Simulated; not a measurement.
Records of electronic-structure calculations.

## Tl2H4Pd: relaxing a made-up structure

It takes space group I4/mmm (No. 139, tetragonal). The conventional cell has a = 4.960 Å, b = 4.960 Å, c = 8.113 Å, α = 90.00°, β = 90.00°, γ = 90.00°. Nearest to Tl lie 8 H at 2.68 Å. Nearest to Pd lie 4 H at 1.65 Å. H has 1 Pd at 1.65 Å nearest. Farther neighbours are not listed.

```
Tl Pd H
1.0
    -2.47985    2.47985    4.05666
     2.47985   -2.47985    4.05666
     2.47985    2.47985   -4.05666
Tl Pd H
2 1 4
Cartesian
  2.4799 0.0000 2.0283
  0.0000 2.4799 2.0283
  0.0000 0.0000 0.0000
  -1.3111 1.3111 4.0567
  1.3111 -1.3111 4.0567
  1.3111 1.3111 4.0567
  1.1687 1.1687 0.0000
```

* method: DFT, PBEsol, plane-wave PAW, files of the set soft_1, scalar-relativistic, no spin, cell and ions relaxed at zero pressure; PAW set soft_1 (and 1 further level or step)
* program: unnamed code
* settings of one run: cutoff 420 eV, 7×7×7 k-mesh, Fermi-Dirac occupations, smearing width 0.05 eV, PAW set soft 1
* cost: 2 runs, 28 s in all on 4 threads of AMD EPYC 7B13 (Zen 3), shared host (the runs of this entry)
* notes: Bands cross the Fermi level, so it is a metal or semimetal at this level. Spin-orbit coupling is left out, which can matter for elements this heavy. The runs have no spin, and magnetism wasn’t tested.
* space group, relaxed: I4/mmm
* conventional cell: a = 4.960, b = 4.960, c = 8.113 Å; α = 90.0°, β = 90.0°, γ = 90.0°
* volume per atom: 14.26 Å³ (guess 11.92)

Tl2H4Pd relaxes to I4/mmm with a = 4.960, b = 4.960 and c = 8.113 Å. The guessed volume was 16 % too small.

[Logs are printed without paths, hosts, clocks, repeated set-up lines and the standing remarks that a program may print on its own settings, such as how far it seeks lower states.]

[Hosts, paths, dates, database ids (printed as entryN), source tags and the programs' standing remarks are cut or masked in the printed files.]
